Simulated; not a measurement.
# LiF (001) on Ag(100): work function and capacitance, part 4 of 6

Wanted: Δφ, ε and EOT of LiF (001) on Ag(100).

Plane-wave DFT, PBE-D3(BJ), built-in PAW.

So far. Step 8 (Relaxing in the field, 6 atoms, units 1, field -0.1 V/Å): The dipole is -0.0229 e·Å. Step 9 (Response with the atoms relaxed, 6 atoms, units 1): From the metal's top layer to the film's top atom it is 2.8 Å, gap included. Seen from far outside, the potential is that of a bare conductor whose surface lies 1.12 Å over the top atom: the vacuum-equivalent thickness, -1.12 Å.

### Step 10. Film on the metal, relaxed, 8 atoms, units 2

This step: plane-wave DFT, PBE-D3(BJ), built-in PAW.

System of this step: 2 units of LiF (001) on Ag(100). The cell holds 8 atoms: 4 Ag, 2 Li and 2 F. Its edges and angles: a = 2.850 Å, b = 2.850 Å, c = 28.344 Å, α = 90.0°, β = 90.0°, γ = 90.0°. Regions: metal, 4 atoms (4 Ag); film, 4 atoms (2 Li and 2 F). Vacuum lies along c.

The next thickness, treated alike, to see whether the work function has settled and what the added layers screen.

Input file input.yaml:

```yaml
crystal:
  lattice:
    - [2.84964033, 0.0, 0.0]
    - [0.0, 2.84964033, 0.0]
    - [0.0, 0.0, 28.3439638078]
  atoms:
    - { symbol: Ag, position: [0.5, 0.5, 0.3175279245] }
    - { symbol: Ag, position: [0.0, 0.0, 0.3905354009] }
    - { symbol: Ag, position: [0.5, 0.5, 0.4635428773] }
    - { symbol: Ag, position: [0.0, 0.0, 0.5365503538] }
    - { symbol: Li, position: [0.5, 0.5, 0.6113811013] }
    - { symbol: F, position: [0.0, 0.0, 0.6113811013] }
    - { symbol: Li, position: [0.0, 0.0, 0.6824720755] }
    - { symbol: F, position: [0.5, 0.5, 0.6824720755] }
kpoints:
  mp_grid: { grid: [12, 12, 1] }
hamiltonian:
  xc: pbe
  dispersion: d3bj
scf:
  occupations: { method: fermi_dirac, width: 0.1 }
  convergence: { dr2_threshold: 1.0e-09 }
efield:
  axis: 3
  dipole_correction: true
  ramp_position: 0.97
  ramp_width: 0.06
relax:
  f_tol: 0.005
  max_steps: 90
  constraints: [{ sites: [0, 1] }]
output:
  dos: { projected: true, e_range: [-8, 6] }
  bader: true
  write_potential: true
  write_density: true
  volumetric_format: npy
  elf: true
```

On the command line:

```console
> dft run input.yaml --threads 4 --pin off --max-ram 12288MiB --backend cpu --events-out ev --progress --plain --runs-dir out
```

Numbers of over 12 decimals in the logs are rounded to 6 here.

What it wrote:

```text
[...]
Crystal: 8 atoms, lattice volume = 230.166 Å³
Basis set: ecut = 420 eV, 4507 PW (Γ), exchange–correlation on 40×40×384 points (8 copies of the dense FFT grid, shifted against one another)
Bands: 58, of which v1, the nominal top of the filled ones, is band 48 counted from 1 (47 counted from 0)
Symmetry: 8 space group operations
[...]
k-points: 28 of 144
[...]
SCF iter   1: F=—  HF=-32395.332735 eV  |F-HF|=—  |Δ(HF+E_count)|=         —  Δρ=1.72e-3  dr2=9.51e-2  ethr=1.77e-3  p=0.061 e·Å  D=4.81e-2 V/Å  ΔV_dip=-1.36 eV  dr2_dipole=7.52e-2  V_vac-E_F(+/−)=2.76/4.13 eV  ⟨swp⟩=7.7  Hψ=6826  notcnv=0  defer=23
[...]
SCF iter  15: F=-32395.319415 eV  HF=-32395.319415 eV  |F-HF|=1.10e-9  |Δ(HF+E_count)|=  5.49e-10  Δρ=2.90e-7  dr2=7.98e-10  ethr=1.04e-12  p=0.135 e·Å  D=1.06e-1 V/Å  ΔV_dip=-3.00 eV  dr2_dipole=4.19e-10  V_vac-E_F(+/−)=1.21/4.21 eV  ⟨swp⟩=11.4  Hψ=10565  notcnv=0
SCF 1 converged in 15 iterations: F = -32395.319415 eV  dr2 = 7.98e-10
[...]
relax step   1: F+E_penalty+E_count = -32395.31941538 eV  Δ(F+E_penalty+E_count) = +0.000e0 eV  max|allowed force component| = 2.643e0 eV/Å  Δτ_max = 0.0000 Å  (15 SCF iters, accepted)
[...]
SCF iter  11: F=-32395.655496 eV  HF=-32395.655496 eV  |F-HF|=2.14e-9  |Δ(HF+E_count)|=   1.49e-8  Δρ=3.61e-7  dr2=2.75e-10  ethr=1.04e-12  p=0.092 e·Å  D=7.22e-2 V/Å  ΔV_dip=-2.05 eV  dr2_dipole=1.68e-12  V_vac-E_F(+/−)=2.17/4.21 eV  ⟨swp⟩=12.8  Hψ=9616  notcnv=0
SCF 2 converged in 11 iterations: F = -32395.655496 eV  dr2 = 2.75e-10
[...]
relax step   2: F+E_penalty+E_count = -32395.65549650 eV  Δ(F+E_penalty+E_count) = -3.361e-1 eV  max|allowed force component| = 1.054e0 eV/Å  Δτ_max = 0.1451 Å  (11 SCF iters, accepted)
[...]
SCF iter  10: F=-32395.768040 eV  HF=-32395.768040 eV  |F-HF|=2.16e-8  |Δ(HF+E_count)|=   2.39e-8  Δρ=6.00e-7  dr2=5.27e-10  ethr=1.04e-12  p=0.022 e·Å  D=1.69e-2 V/Å  ΔV_dip=-0.48 eV  dr2_dipole=2.82e-11  V_vac-E_F(+/−)=3.74/4.22 eV  ⟨swp⟩=13.7  Hψ=10616  notcnv=0
SCF 3 converged in 10 iterations: F = -32395.768040 eV  dr2 = 5.27e-10
relax step   3: F+E_penalty+E_count = -32395.76803967 eV  Δ(F+E_penalty+E_count) = -1.125e-1 eV  max|allowed force component| = 2.993e-1 eV/Å  Δτ_max = 0.2000 Å  (10 SCF iters, accepted)
[...]
relax step   4: F+E_penalty+E_count = -32395.81194696 eV  Δ(F+E_penalty+E_count) = -4.391e-2 eV  max|allowed force component| = 1.066e-1 eV/Å  Δτ_max = 0.1904 Å  (10 SCF iters, accepted)
[...]
relax step   5: F+E_penalty+E_count = -32395.82034748 eV  Δ(F+E_penalty+E_count) = -8.401e-3 eV  max|allowed force component| = 6.483e-2 eV/Å  Δτ_max = 0.1181 Å  (10 SCF iters, accepted)
[...]
relax step   6: F+E_penalty+E_count = -32395.82244491 eV  Δ(F+E_penalty+E_count) = -2.097e-3 eV  max|allowed force component| = 1.721e-2 eV/Å  Δτ_max = 0.0939 Å  (10 SCF iters, accepted)
[...]
relax step   7: F+E_penalty+E_count = -32395.82252223 eV  Δ(F+E_penalty+E_count) = -7.732e-5 eV  max|allowed force component| = 7.991e-3 eV/Å  Δτ_max = 0.0062 Å  (8 SCF iters, accepted)
SCF iter   1: F=—  HF=-32395.822909 eV  |F-HF|=—  |Δ(HF+E_count)|=         —  Δρ=3.47e-5  dr2=2.68e-6  ethr=8.27e-8  p=0.038 e·Å  D=2.97e-2 V/Å  ΔV_dip=-0.84 eV  dr2_dipole=2.53e-8  V_vac-E_F(+/−)=3.40/4.24 eV  ⟨swp⟩=2.6  Hψ=3032  notcnv=0
[...]
SCF iter   6: F=-32395.822529 eV  HF=-32395.822529 eV  |F-HF|=1.64e-10  |Δ(HF+E_count)|=  5.35e-10  Δρ=3.98e-7  dr2=2.92e-10  ethr=1.04e-12  p=0.038 e·Å  D=2.96e-2 V/Å  ΔV_dip=-0.84 eV  dr2_dipole=7.64e-12  V_vac-E_F(+/−)=3.40/4.24 eV  ⟨swp⟩=9.6  Hψ=9530  notcnv=0
SCF 8 converged in 6 iterations: F = -32395.822529 eV  dr2 = 2.92e-10
relax step   8: F+E_penalty+E_count = -32395.82252857 eV  Δ(F+E_penalty+E_count) = -6.341e-6 eV  max|allowed force component| = 2.085e-4 eV/Å  Δτ_max = 0.0016 Å  (6 SCF iters, accepted)
[...]
SCF converged after 6 iterations
Free energy (F): -32395.822529 eV
[...]
Internal energy: -32395.783216 eV  (E = F + TS)
E sigma→0 (E₀):  -32395.802872 eV
Entropy (-TS):   -0.039312 eV (-4.914 meV/atom)
Fermi energy:    3.803574 eV
Dipole field:    D = 0.029606 V/Å  (p = 0.037658 e·Å, saw-weighted, corrected)
Work function:   Φ+ = 3.4035 eV   Φ− = 4.2425 eV
[...]
--- Forces (eV/Å), atoms counted from 1 ---
  atom   1  Ag     0.00000000     0.00000000    -0.01016847
  atom   2  Ag     0.00000000     0.00000000     0.00977147
  atom   3  Ag     0.00000000     0.00000000     0.00012902
  atom   4  Ag    -0.00000000     0.00000000     0.00009015
  atom   5  Li     0.00000000     0.00000000    -0.00001970
  atom   6  F      0.00000000     0.00000000     0.00020845
  atom   7  Li    -0.00000000     0.00000000    -0.00003675
  atom   8  F      0.00000000     0.00000000    -0.00003415
  max |Σ_I F_I| component: 6.00e-5 eV/Å
--- Band table (eV; the first three rows and the last of 28) ---
  k-point 0: bands = [... 44 lower, 0.7169, 0.8163, 0.8814, 0.8814, 1.1536, 3.5977, 5.0695, 6.4327, ... 6 higher]
  k-point 1: bands = [... 44 lower, 0.5684, 0.6406, 0.7654, 0.9049, 1.4779, 3.8054, 5.3610, 6.5547, ... 6 higher]
  k-point 2: bands = [... 44 lower, 0.5117, 0.5456, 0.7276, 0.9007, 1.9826, 4.3480, 6.1155, 6.9146, ... 6 higher]
  k-point 27: bands = [... 44 lower, 1.2651, 1.3403, 6.3051, 6.3051, 8.1979, 8.1979, 10.5639, 10.5639, ... 6 higher]
--- Relaxed structure (8 steps of the walk, 8 accepted, 0 SCFs on fresh bases) ---
  F+E_penalty+E_count = -32395.82252857 eV   max|allowed force component| = 2.085e-4 eV/Å
  atoms:
    - { symbol: Ag, position: [0.5, 0.5, 0.3175279245] }
    - { symbol: Ag, position: [0.0, 0.0, 0.390535] }
    - { symbol: Ag, position: [0.5, 0.5, 0.463866] }
    - { symbol: Ag, position: [0, 0.0, 0.536326] }
    - { symbol: Li, position: [0.5, 0.5, 0.634440] }
    - { symbol: F, position: [0, 0.0, 0.633511] }
    - { symbol: Li, position: [0, 0.0, 0.702958] }
    - { symbol: F, position: [0.5, 0.5, 0.705634] }
--- Bader charges: 8 sites ---
  site symbol  charge [e]  shift [e]
     0     Ag     -0.0210     0.0000
     1     Ag      0.0202     0.0000
     2     Ag      0.0206     0.0000
     3     Ag     -0.0204     0.0000
     4     Li      0.9047     0.0008
     5      F     -0.9048     0.0008
     6     Li      0.9074     0.0008
     7      F     -0.9067     0.0008
  estimated error of the sums over rays = 4.1e-4 e
```

The job ended after 83 s (4 threads of Arm Neoverse V1, shared host; peak memory 0.79 GiB; 5.4 min of CPU time).

Relaxation path:

```csv
step,energy less that of the first step (eV),largest force component (eV/Å)
1,0.0000,2.6431
2,-0.3361,1.0541
3,-0.4486,0.2993
4,-0.4925,0.1066
5,-0.5009,0.0648
6,-0.5030,0.0172
7,-0.5031,0.0080
8,-0.5031,0.0002
```

The run keeps the 8 symmetry operations that it works with, so distortions that break them were not tested.

The atoms that moved most (Å):

```csv
atom,dx,dy,dz,length
F8,0.000,0.000,0.657,0.657
Li5,0.000,0.000,0.654,0.654
F6,0.000,0.000,0.627,0.627
Li7,0.000,0.000,0.581,0.581
Ag3,0.000,0.000,0.009,0.009
Ag4,0.000,0.000,-0.006,0.006
```

This step gave:

```yaml
energy_at_zero_smearing: -32395.8029 eV
work_function_upper_face: 3.404 eV
work_function_lower_face: 4.243 eV
dipole_along_the_normal: 0.03766 e·Å
step_between_the_vacuum_levels: -0.8390 eV
```

The density of states has structure finer than the step of the table below, so its rows give means over 0.25 eV, whole bins alone (the curve runs from -8 to 2 eV). Peaks (eV: height): -5.300: 27.5, -5.160: 21.0, -4.980: 19.9, -4.600: 26.5, -4.530: 22.1, -4.420: 21.1, -3.930: 22.9.

The density of states by energy, zero at the Fermi level; means over each step:

energy (eV), density of states (states/eV a cell) and a bar:
```
    -7.75        0.0 
    -7.50        0.0 
    -7.25        0.3 
    -7.00        0.4 #
    -6.75        1.6 ##
    -6.50        5.0 #######
    -6.25       10.7 ################
    -6.00       12.1 ##################
    -5.75       12.9 ###################
    -5.50       14.6 ######################
    -5.25       19.0 #############################
    -5.00       15.0 #######################
    -4.75       16.8 #########################
    -4.50       19.9 ##############################
    -4.25       12.7 ###################
    -4.00       14.9 ######################
    -3.75       11.2 #################
    -3.50       14.1 #####################
    -3.25       14.8 ######################
    -3.00       12.9 ###################
    -2.75        2.8 ####
    -2.50        1.2 ##
    -2.25        1.0 #
    -2.00        1.0 #
    -1.75        1.0 #
    -1.50        1.0 #
    -1.25        1.0 ##
    -1.00        1.0 ##
    -0.75        1.1 ##
    -0.50        1.1 ##
    -0.25        1.0 ##
     0.00        1.2 ##
     0.25        1.4 ##
     0.50        1.3 ##
     0.75        1.2 ##
     1.00        1.1 ##
     1.25        1.1 ##
     1.50        1.3 ##
     1.75        1.4 ##
```

Projected DOS per atom over height of the atomic layer and energy from the Fermi level. Layers: Ag Ag Ag Ag LiF LiF from below.

Ten even steps from '0' (0.00 states/eV) to '9' (4.31 states/eV), each cell a mean:
```
000000
000000
000000
000000
000000
000000
000000
000000
000000
000000
222200
978800
965800
955900
677625
565533
566622
288321
011031
000000
000000
000000
```
Columns: height of the atomic layer (Å) from 9 to 20.0 (not evenly spaced); rows upwards: energy from the Fermi level (eV) from -7.95 to 1.95.

Electrostatic potential energy in the ca plane at fractional y = 0.000, with atoms of Ag and F and Li within 0.2 Å of it. With pseudopotentials it is smooth inside the atoms' cores, unlike the true potential.

Ten even steps from '0' (-37 eV) to '9' (7 eV), each cell a mean:
```
99998400037999985100279970028842379999999999
99999632368999997422589996589976789999999999
99999876789999999767899999999999999999999999
99999998999999999989999999999999999999999999
99999988899999999888999999999999999999999999
99999754579999998644789999899988899999999999
99998510148999996201379983159864589999999999
99998300037999985100269960018840268999999999
```
Columns run along c (16.0 Å, from fractional 0.30 to 0.87 of the cell; values clipped at the 3rd and 97th percentile), rows up along a (2.8 Å). Atoms in or near the plane, at fractional coordinates: Ag at (0.39, 0.00), Ag at (0.54, 0.00), F at (0.63, 0.00), Li at (0.70, 0.00).

ELF in the ca plane at fractional y = 0.000, with atoms of Ag and F and Li within 0.2 Å of it. It is the smooth field of the valence electrons, not physical close to the nuclei.

Ten even steps from '0' (0.00 × 1e-1) to '9' (9.64 × 1e-1), each cell a mean:
```
13677521111135775311686771298300000000000000
12455321111123554201578751011000000000000000
11222211111112222100144410000000000000000000
11111121111121111100000000000000000000000000
11122121111111221100012100000000000000000000
12343211111112343200367630000000000000000000
13566421111124665201688861155100000000000000
13687521111135886311775772499500000000000000
```
Columns run along c (16.0 Å, from fractional 0.35 to 0.92 of the cell), rows up along a (2.8 Å). Atoms in or near the plane, at fractional coordinates: Ag at (0.39, 0.00), Ag at (0.54, 0.00), F at (0.63, 0.00), Li at (0.70, 0.00).

Valence density in the ca plane at fractional y = 0.000, with atoms of Ag and F and Li within 0.2 Å of it. It is the smooth field of the valence electrons, not physical close to the nuclei.

Values in e/Å³, 5 rows by 16 columns, each cell a mean:
```
 2  9  1  0  1  9  1  2  4  1  1  0  0  0  0  0
 0  1  0  0  0  1  0  0  0  0  0  0  0  0  0  0
 0  0  0  0  0  0  0  0  0  0  0  0  0  0  0  0
 1  2  0  0  0  2  0  0  1  0  0  0  0  0  0  0
 3 13  1  0  2 13  1  2  6  1  3  0  0  0  0  0
```
Columns run along c (16.0 Å, from fractional 0.35 to 0.92 of the cell), rows up along a (2.8 Å). Atoms in or near the plane, at fractional coordinates: Ag at (0.39, 0.00), Ag at (0.54, 0.00), F at (0.63, 0.00), Li at (0.70, 0.00).

The relaxation took 8 steps and lowered the energy by 0.50 eV; the largest force on the free atoms ends at 2.1e-4 eV/Å.

The work function is now 3.40 eV, -0.88 eV from the bare metal.

### Step 11. Single point, 8 atoms, units 2, field 0.1 V/Å

Input file input.yaml:

```yaml
crystal:
  lattice:
    - [2.84964033, 0.0, 0.0]
    - [0.0, 2.84964033, 0.0]
    - [0.0, 0.0, 28.3439638078]
  atoms:
    - { symbol: Ag, position: [0.5, 0.5, 0.3175279245] }
    - { symbol: Ag, position: [0.0, 0.0, 0.3905354009] }
    - { symbol: Ag, position: [0.5, 0.5, 0.4638655484] }
    - { symbol: Ag, position: [0.0, 0.0, 0.5363256054] }
    - { symbol: Li, position: [0.5, 0.5, 0.6344397114] }
    - { symbol: F, position: [0.0, 0.0, 0.6335112485] }
    - { symbol: Li, position: [0.0, 0.0, 0.7029578985] }
    - { symbol: F, position: [0.5, 0.5, 0.7056343114] }
kpoints:
  mp_grid: { grid: [12, 12, 1] }
hamiltonian:
  xc: pbe
  dispersion: d3bj
scf:
  occupations: { method: fermi_dirac, width: 0.1 }
  convergence: { dr2_threshold: 1.0e-10 }
efield:
  axis: 3
  dipole_correction: true
  ramp_position: 0.97
  ramp_width: 0.06
  amplitude: 0.1
output:
  write_potential: true
  write_density: true
  volumetric_format: npy
```

What it wrote:

```text
[...]
Crystal: 8 atoms, lattice volume = 230.166 Å³
Basis set: ecut = 420 eV, 4507 PW (Γ)
Bands: 58, of which v1, the nominal top of the filled ones, is band 48 counted from 1 (47 counted from 0)
Symmetry: 8 space group operations
[...]
k-points: 28 of 144
[...]
k-point 0: bands = [... 44 lower, 0.6470, 0.7450, 0.8108, 0.8108, 1.0868, 3.5222, 4.9966, 6.7039, ... 6 higher]
  k-point 1: bands = [... 44 lower, 0.4983, 0.5705, 0.6943, 0.8343, 1.4099, 3.7302, 5.2865, 6.8256, ... 6 higher]
  k-point 2: bands = [... 44 lower, 0.4447, 0.4744, 0.6571, 0.8300, 1.9137, 4.2729, 6.0368, 7.1836, ... 6 higher]
  k-point 27: bands = [... 44 lower, 1.1970, 1.2678, 6.2348, 6.2348, 8.1279, 8.1279, 10.4938, 10.4938, ... 6 higher]
[key lines of the parts left out:]
SCF converged after 15 iterations
Free energy (F): -32395.829209 eV
Fermi energy:    3.732588 eV
Dipole field:    D = 0.070325 V/Å  (p = 0.089452 e·Å, saw-weighted, corrected)
```

Run time: 18 s. Hardware: 4 threads; peak memory 0.78 GiB; 68 s of CPU time.

The dipole is 0.0895 e·Å.

### Step 12. Single point, 8 atoms, units 2, field -0.1 V/Å

Edit input.yaml of step 11 so:

```diff
@@ -27,3 +27,3 @@
   ramp_width: 0.06
-  amplitude: 0.1
+  amplitude: -0.1
 output:
```

What it wrote:

```text
[...]
Crystal: 8 atoms, lattice volume = 230.166 Å³
Basis set: ecut = 420 eV, 4507 PW (Γ)
Bands: 58, of which v1, the nominal top of the filled ones, is band 48 counted from 1 (47 counted from 0)
Symmetry: 8 space group operations
[...]
k-points: 28 of 144
[...]
k-point 0: bands = [... 44 lower, 0.7858, 0.8867, 0.9510, 0.9510, 1.2198, 3.6716, 5.1414, 6.1407, ... 6 higher]
  k-point 1: bands = [... 44 lower, 0.6376, 0.7097, 0.8355, 0.9746, 1.5451, 3.8792, 5.4341, 6.2633, ... 6 higher]
  k-point 2: bands = [... 44 lower, 0.5782, 0.6159, 0.7972, 0.9704, 2.0505, 4.4216, 6.1919, 6.6263, ... 6 higher]
  k-point 27: bands = [... 44 lower, 1.3323, 1.4119, 6.3744, 6.3744, 8.2669, 8.2669, 10.6331, 10.6331, ... 6 higher]
[key lines of the parts left out:]
SCF converged after 16 iterations
Free energy (F): -32395.821674 eV
Fermi energy:    3.873490 eV
Dipole field:    D = -0.011032 V/Å  (p = -0.014032 e·Å, saw-weighted, corrected)
```

Wall time 18 s (4 threads); peak memory 0.77 GiB.

The dipole is -0.0140 e·Å.

### Step 13. Field on, atoms free, 8 atoms, units 2, field 0.1 V/Å

The same pair of relaxations in the field for this thickness.

Edit input.yaml of step 12 so:

```diff
@@ -27,3 +27,7 @@
   ramp_width: 0.06
-  amplitude: -0.1
+  amplitude: 0.1
+relax:
+  f_tol: 0.001
+  max_steps: 60
+  constraints: [{ sites: [0, 1] }]
 output:
```

What it wrote:

```text
[...]
Crystal: 8 atoms, lattice volume = 230.166 Å³
Basis set: ecut = 420 eV, 4507 PW (Γ), exchange–correlation on 40×40×384 points (8 copies of the dense FFT grid, shifted against one another)
Bands: 58, of which v1, the nominal top of the filled ones, is band 48 counted from 1 (47 counted from 0)
Symmetry: 8 space group operations
[...]
k-points: 28 of 144
[...]
atoms:
    - { symbol: Ag, position: [0.5, 0.5, 0.3175279245] }
    - { symbol: Ag, position: [0.0, 0.0, 0.390535] }
    - { symbol: Ag, position: [0.5, 0.5, 0.463872] }
    - { symbol: Ag, position: [0, 0.0, 0.536328] }
    - { symbol: Li, position: [0.5, 0.5, 0.634392] }
    - { symbol: F, position: [0, 0.0, 0.633206] }
    - { symbol: Li, position: [0, 0.0, 0.702903] }
    - { symbol: F, position: [0.5, 0.5, 0.705282] }
[key lines of the parts left out:]
SCF converged after 7 iterations
Free energy (F): -32395.829285 eV
Fermi energy:    3.792739 eV
Dipole field:    D = 0.076665 V/Å  (p = 0.097516 e·Å, saw-weighted, corrected)
```

Elapsed: 47 s, on 4 threads; peak memory 0.7 GiB.

Relaxation path:

```csv
step,energy less that of the first step (eV),largest force component (eV/Å)
1,0.0000,0.0524
2,-0.0003,0.0227
3,-0.0004,0.0021
4,-0.0004,0.0017
5,-0.0004,0.0003
```

The run keeps the 8 symmetry operations that it works with, so distortions that break them were not tested.

The relaxed structure:

```cif
data_structure
_symmetry_space_group_name_H-M 'P 1'
_symmetry_Int_Tables_number 1
_cell_length_a 2.8496
_cell_length_b 2.8496
_cell_length_c 28.3440
_cell_angle_alpha 90.000
_cell_angle_beta 90.000
_cell_angle_gamma 90.000
_cell_volume 230.17
loop_
_atom_site_label
_atom_site_type_symbol
_atom_site_fract_x
_atom_site_fract_y
_atom_site_fract_z
_atom_site_occupancy
Ag1 Ag 0.50000 0.50000 0.31753 1
Ag2 Ag 0.00000 0.00000 0.39054 1
Ag3 Ag 0.50000 0.50000 0.46387 1
Ag4 Ag 0.00000 0.00000 0.53633 1
Li5 Li 0.50000 0.50000 0.63439 1
F6 F 0.00000 0.00000 0.63321 1
Li7 Li 0.00000 0.00000 0.70290 1
F8 F 0.50000 0.50000 0.70528 1
```

The relaxation took 5 steps and lowered the energy by 4.0e-4 eV; the largest force on the free atoms ends at 3.2e-4 eV/Å.

The dipole is 0.0975 e·Å.

### Step 14. Relaxing in the field, 8 atoms, units 2, field -0.1 V/Å

The opposite sign, again from the field-free geometry; the difference of the two cancels what relaxes without a field.

Edit input.yaml of step 13 so:

```diff
@@ -27,3 +27,3 @@
   ramp_width: 0.06
-  amplitude: 0.1
+  amplitude: -0.1
 relax:
```

What it wrote:

```text
[...]
Crystal: 8 atoms, lattice volume = 230.166 Å³
Basis set: ecut = 420 eV, 4507 PW (Γ), exchange–correlation on 40×40×384 points (8 copies of the dense FFT grid, shifted against one another)
Bands: 58, of which v1, the nominal top of the filled ones, is band 48 counted from 1 (47 counted from 0)
Symmetry: 8 space group operations
[...]
k-points: 28 of 144
[...]
atoms:
    - { symbol: Ag, position: [0.5, 0.5, 0.3175279245] }
    - { symbol: Ag, position: [0.0, 0.0, 0.390535] }
    - { symbol: Ag, position: [0.5, 0.5, 0.463866] }
    - { symbol: Ag, position: [0, 0.0, 0.536339] }
    - { symbol: Li, position: [0.5, 0.5, 0.634526] }
    - { symbol: F, position: [0, 0.0, 0.633857] }
    - { symbol: Li, position: [0, 0.0, 0.703068] }
    - { symbol: F, position: [0.5, 0.5, 0.706038] }
[key lines of the parts left out:]
SCF converged after 7 iterations
Free energy (F): -32395.821755 eV
Fermi energy:    3.812707 eV
Dipole field:    D = -0.017413 V/Å  (p = -0.022149 e·Å, saw-weighted, corrected)
```

The job ended after 46 s (4 threads; peak memory 0.7 GiB; 3 min of CPU time).

Relaxation path:

```csv
step,energy less that of the first step (eV),largest force component (eV/Å)
1,0.0000,0.0528
2,-0.0003,0.0231
3,-0.0004,0.0026
4,-0.0004,0.0010
5,-0.0004,0.0004
```

Forces are held to the 8 operations that the run works with; a distortion that breaks them can't arise in this run.

The atoms that moved most (Å):

```csv
atom,dx,dy,dz,length
F8,0.000,0.000,0.011,0.011
F6,0.000,0.000,0.010,0.010
```

The relaxation took 5 steps and lowered the energy by 4.1e-4 eV; the largest force on the free atoms ends at 3.6e-4 eV/Å.

The dipole is -0.0221 e·Å.

[end of part 4 of 6]

[Logs are printed without paths, hosts, clocks, repeated set-up lines and the standing remarks that a program may print on its own settings, such as how far it seeks lower states.]

[Hosts, paths, dates, database ids (printed as entryN), source tags and the programs' standing remarks are cut or masked in the printed files.]

[Maps of the electrostatic potential energy from the program leave out the sawtooth potential of an applied field or a dipole correction, so their vacuum need not be flat; planar profiles and work functions include it.]
